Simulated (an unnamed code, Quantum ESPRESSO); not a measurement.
# honeycomb AlP, 1 layer: response to a perpendicular field, part 6 of 6

Aim: how honeycomb AlP, 1 layer screens a field along its normal, and what the field does to its bands.

Quantum ESPRESSO 7.5; plane-wave DFT, PBE, SG15 norm-conserving pseudopotentials; geometry and cross-check by the unnamed code with PAW datasets.

So far. Step 14 (Density by pp.x): The density integrates to 16.000 electrons, as the 16 of the input ask. Step 19 (The same in the unnamed code: field 0.1 V/Å): At 0.1 V/Å the unnamed code's dipole is 0.0258 e Å against 0.0257 from pw.x.

### Step 22. SCF with pw.x, with conv_thr = 1e-06

How much does a setting matter? One run is repeated with a change.

Level of this step: plane-wave DFT, PBE, SG15 norm-conserving pseudopotentials (Quantum ESPRESSO 7.5).

File f1.w0.in:

```
&control
  prefix = 'f1.w0'
  outdir = './out'
  pseudo_dir = './pseudo'
  calculation = 'scf'
  tprnfor = .true.
  tefield = .true.
  dipfield = .true.
/
&system
  ibrav = 0
  nat = 2
  ntyp = 2
  ecutwfc = 60
  ecutrho = 240
  occupations = 'smearing'
  smearing = 'fd'
  degauss = 0.004
  edir = 3
  emaxpos = 0.97
  eopreg = 0.04
  eamp = 0.00194469
/
&electrons
  conv_thr = 1e-06
  mixing_beta = 0.4
  electron_maxstep = 120
  mixing_mode = 'plain'
/
ATOMIC_SPECIES
  P   30.9738  P_ONCV_PBE-1.2.upf
  Al  26.9815  Al_ONCV_PBE-1.2.upf
CELL_PARAMETERS angstrom
  3.94040892191004 0.00000000000000 0.00000000000000
  -1.97020446095502 3.41249422767295 0.00000000000000
  0.00000000000000 0.00000000000000 17.30000000000000
ATOMIC_POSITIONS crystal
  P   0.666666666667 0.333333333333 0.499544356160
  Al  0.333333333333 0.666666666667 0.500455643840
K_POINTS automatic
  12 12 1 0 0 0
```

Command:

```sh
OMP_NUM_THREADS=1 mpirun -n 4 pw.x -nk 4 -in f1.w0.in > f1.w0.out
```

Log:

```text
[banner, memory and clock lines left out]
Program PWSCF v.7.5 starts
[citation notice left out]

[...]
bravais-lattice index     =            0
     lattice parameter (alat)  =       7.4463  a.u.
     unit-cell volume          =    1569.8419 (a.u.)^3
     number of atoms/cell      =            2
     number of atomic types    =            2
     number of electrons       =        16.00
     number of Kohn-Sham states=           12
     kinetic-energy cutoff     =      60.0000  Ry
     charge density cutoff     =     240.0000  Ry
     scf convergence threshold =      1.0E-06
     mixing beta               =       0.4000
     number of iterations used =            8  plain     mixing
     Exchange-correlation= PBE
                           (   1   4   3   4   0   0   0)

[...]
PseudoPot. # 1 for P  read from file:
     ./pseudo/P_ONCV_PBE-1.2.upf
     Pseudo is Norm-conserving, Zval =  5.0
     Generated using ONCVPSP code by D. R. Hamann
     Using radial grid of  602 points,  4 beta functions with:
                l(1) =   0
                l(2) =   0
                l(3) =   1
                l(4) =   1

     PseudoPot. # 2 for Al read from file:
     ./pseudo/Al_ONCV_PBE-1.2.upf
     Pseudo is Norm-conserving, Zval = 11.0
     Generated using ONCVPSP code by D. R. Hamann
     Using radial grid of  602 points,  4 beta functions with:
                l(1) =   0
                l(2) =   0
                l(3) =   1
                l(4) =   1

     atomic species   valence    mass     pseudopotential
     P                 5.00    30.97380     P ( 1.00)
     Al               11.00    26.98150     Al( 1.00)

     No symmetry found

[...]
number of k points=    74  Fermi-Dirac smearing, width (Ry)=  0.0040
[...]
Dense  grid:    98753 G-vectors     FFT dimensions: (  40,  40, 162)

     Initial potential from superposition of free atoms

     starting charge      15.8961, renormalised to      16.0000

     negative rho (up, down):  3.845E-04 0.000E+00

     Adding external electric field

     Computed dipole along edir(3) :
        Dipole                0.0003 Ry au,          0.0008 Debye
        Dipole field          0.0000 Ry au,

        E field amplitude [Ha a.u.]:  1.9447E-03
        Potential amp.        0.1219 Ry
        Total length         31.3846 bohr

     Starting wfcs are random

     Self-consistent Calculation

     iteration #  1     ecut=    60.00 Ry     beta= 0.40
     Davidson diagonalization with overlap
     ethr =  1.00E-02,  avg # of iterations = 10.4

     negative rho (up, down):  7.154E-06 0.000E+00

     Adding external electric field

     Computed dipole along edir(3) :
        Dipole                0.0629 Ry au,          0.1598 Debye
        Dipole field          0.0005 Ry au,

        E field amplitude [Ha a.u.]:  1.9447E-03
        Potential amp.        0.0905 Ry
        Total length         31.3846 bohr

     total energy              =    -151.58753920 Ry
     estimated scf accuracy    <       0.16594423 Ry

     iteration #  2     ecut=    60.00 Ry     beta= 0.40
[...]
negative rho (up, down):  7.110E-07 0.000E+00

[...]
Dipole                0.0306 Ry au,          0.0777 Debye
[...]
E field amplitude [Ha a.u.]:  1.9447E-03
[...]
total energy              =    -151.61742461 Ry
     estimated scf accuracy    <       0.01355825 Ry

     iteration #  3     ecut=    60.00 Ry     beta= 0.40
[...]
negative rho (up, down):  5.880E-08 0.000E+00

[...]
Dipole                0.0707 Ry au,          0.1797 Debye
[...]
E field amplitude [Ha a.u.]:  1.9447E-03
[...]
total energy              =    -151.61888095 Ry
     estimated scf accuracy    <       0.00358182 Ry

     iteration #  4     ecut=    60.00 Ry     beta= 0.40
[...]
Dipole                0.0483 Ry au,          0.1227 Debye
[...]
E field amplitude [Ha a.u.]:  1.9447E-03
[...]
total energy              =    -151.61906016 Ry
     estimated scf accuracy    <       0.00078194 Ry

     iteration #  5     ecut=    60.00 Ry     beta= 0.40
[...]
Dipole                0.0480 Ry au,          0.1220 Debye
[...]
E field amplitude [Ha a.u.]:  1.9447E-03
[...]
total energy              =    -151.61911217 Ry
     estimated scf accuracy    <       0.00005025 Ry

     iteration #  6     ecut=    60.00 Ry     beta= 0.40
[...]
Dipole                0.0485 Ry au,          0.1233 Debye
[...]
E field amplitude [Ha a.u.]:  1.9447E-03
[...]
total energy              =    -151.61912537 Ry
     estimated scf accuracy    <       0.00004802 Ry

     iteration #  7     ecut=    60.00 Ry     beta= 0.40
[...]
Dipole                0.0487 Ry au,          0.1237 Debye
[...]
E field amplitude [Ha a.u.]:  1.9447E-03
[...]
total energy              =    -151.61913005 Ry
     estimated scf accuracy    <       0.00000249 Ry

     iteration #  8     ecut=    60.00 Ry     beta= 0.40
[...]
Dipole                0.0488 Ry au,          0.1239 Debye
[...]
E field amplitude [Ha a.u.]:  1.9447E-03
[...]
End of self-consistent calculation

          k = 0.0000 0.0000 0.0000 ( 12255 PWs)   bands (ev):

  -106.1820 -67.8117 -67.6134 -67.6134 -13.8778  -5.1752  -4.2360  -4.2360
    -0.9960   1.0976   1.2697   1.2698

          k = 0.0000 0.0962 0.0000 ( 12304 PWs)   bands (ev):

  -106.1823 -67.8117 -67.6134 -67.6134 -13.8159  -5.1069  -4.7086  -4.3265
    -0.6239   1.1095   1.3042   1.5137

[...]
the Fermi energy is    -2.0994 ev

!    total energy              =    -151.61913014 Ry
     estimated scf accuracy    <       0.00000034 Ry
     smearing contrib. (-TS)   =      -0.00000000 Ry
     internal energy E=F+TS    =    -151.61913014 Ry

     The total energy is F=E-TS. E is the sum of the following terms:
     one-electron contribution =    -394.35854627 Ry
     hartree contribution      =     184.55544519 Ry
     xc contribution           =     -18.93497362 Ry
     ewald contribution        =      77.11911516 Ry
     electric field correction =      -0.00017060 Ry

     convergence has been achieved in   8 iterations

     Forces acting on atoms (cartesian axes, Ry/au):

     atom    1 type  1   force =    -0.00000355    0.00000175   -0.00069654
     atom    2 type  2   force =     0.00000355   -0.00000175    0.00069654

     Total force =     0.000985     Total SCF correction =     0.000259
     SCF correction compared to forces is large: reduce conv_thr to get better values

[...]
```

Beside the run it was changed from:

```
                     quantity   this run  unchanged run  difference
dipole along the normal (e·Å)    0.02580        0.02571      8.3e-5
             free energy (eV)  -2062.883      -2062.883      2.3e-6
               SCF iterations          8              7
```

The free energy moves by +0.0012 meV an atom.

This run starts from superposed atoms, the unchanged one from a saved density, so their iteration counts don't compare.

The physical values in this table move by up to 0.32 %.

### Step 23. SCF with pw.x, with ecutwcf = 40

Another try, with an input changed as a hurried user might.

File f1.bad.in:

```
&control
  prefix = 'f1.bad'
  outdir = './out'
  pseudo_dir = './pseudo'
  calculation = 'scf'
  tprnfor = .true.
  tefield = .true.
  dipfield = .true.
/
&system
  ibrav = 0
  nat = 2
  ntyp = 2
  ecutwfc = 60
  ecutrho = 240
  occupations = 'smearing'
  smearing = 'fd'
  degauss = 0.004
  edir = 3
  emaxpos = 0.97
  eopreg = 0.04
  eamp = 0.00194469
  ecutwcf = 40
/
&electrons
  conv_thr = 1e-09
  mixing_beta = 0.4
  electron_maxstep = 100
  mixing_mode = 'plain'
/
ATOMIC_SPECIES
  P   30.9738  P_ONCV_PBE-1.2.upf
  Al  26.9815  Al_ONCV_PBE-1.2.upf
CELL_PARAMETERS angstrom
  3.94040892191004 0.00000000000000 0.00000000000000
  -1.97020446095502 3.41249422767295 0.00000000000000
  0.00000000000000 0.00000000000000 17.30000000000000
ATOMIC_POSITIONS crystal
  P   0.666666666667 0.333333333333 0.499544356160
  Al  0.333333333333 0.666666666667 0.500455643840
K_POINTS automatic
  12 12 1 0 0 0
```

Command:

```sh
OMP_NUM_THREADS=1 mpirun -n 4 pw.x -nk 4 -in f1.bad.in > f1.bad.out
```

Log:

```text
[banner, memory and clock lines left out]
Program PWSCF v.7.5 starts

          URL

 %%%%%%%%%%%%%%%%%%%%%%%%%%%%%%%%%%%%%%%%%%%%%%%%%%%%%%%%%%%%%%%%%%%%%%%%%%%%%%
     Error in routine  read_namelists (1):
      bad line in namelist &system: "  ecutwcf = 40" (error could be in the previous line)
 %%%%%%%%%%%%%%%%%%%%%%%%%%%%%%%%%%%%%%%%%%%%%%%%%%%%%%%%%%%%%%%%%%%%%%%%%%%%%%

     stopping ...
[the rest left out]
```

The program refused the input before any cycle.

The program's message: “Error in routine  read_namelists (1): bad line in namelist &system: "  ecutwcf = 40" (error could be in the previous line)”

A key was misspelt on purpose.

The message: “read_namelists (1): bad line in namelist &system: " ecutwcf = 40" (error could be in the previous line)”. The namelist reader stops at a key that the namelist doesn't hold; the line has to be put right or, where the proper key already stands in the input, deleted.

### Step 24. Worked from the printed numbers

α = Δp/E = (0.02571 − (0.00308)) e Å / 0.1 V/Å = 0.2263 e Å²/V; times e/(4πε₀) = 14.40 V Å this is 3.259 Å³. With A = 13.447 Å², 4πα/A = 3.045 Å.

### Step 25. Outcome

| Quantity | Value |
| --- | --- |
| polarisability along the normal, a cell | 3.26 Å³ |
| sheet polarisability 4πα/A | 3.05 Å |
| dipole without a field | 0.0031 e·Å |
| Kohn-Sham ionisation potential, upper face | 5.33 eV |
| gap along the path at 0 V/Å | 2.29 eV |
| gap along the path at 0.2 V/Å | 2.29 eV |
| gap along the path at 0.4 V/Å | 2.28 eV |

The sheet answers a field with a polarisability of 3.26 Å³ a cell, or 4πα/A = 3.05 Å (PBE, SG15 norm-conserving). In pw.x the dipole follows the field linearly over the range tried. A perfect conductor 3.05 Å thick would screen alike; the outer atoms lie 0.02 Å apart. At 0.1 V/Å the sheet takes 0.305 eV off the potential drop. At 0.2 V/Å the gap along the path is unchanged within 0.01 eV. Quantum ESPRESSO and the unnamed code give 3.259 and 3.267 Å³ for the polarisability (pw.x from 0 and 0.1 V/Å, the unnamed code from ±0.1 V/Å), which agree. The ions stay at their zero-field places, so this is the electrons' response alone. Semilocal gaps are too small, and in strong fields empty levels can belong to the vacuum.

[Logs are printed without paths, hosts, clocks, repeated set-up lines and the standing remarks that a program may print on its own settings, such as how far it seeks lower states.]

[Hosts, paths, dates, database ids (printed as entryN), source tags and the programs' standing remarks are cut or masked in the printed files.]

[Maps of the electrostatic potential energy from the unnamed code leave out the sawtooth potential of an applied field or a dipole correction, so their vacuum need not be flat; planar profiles and work functions include it.]
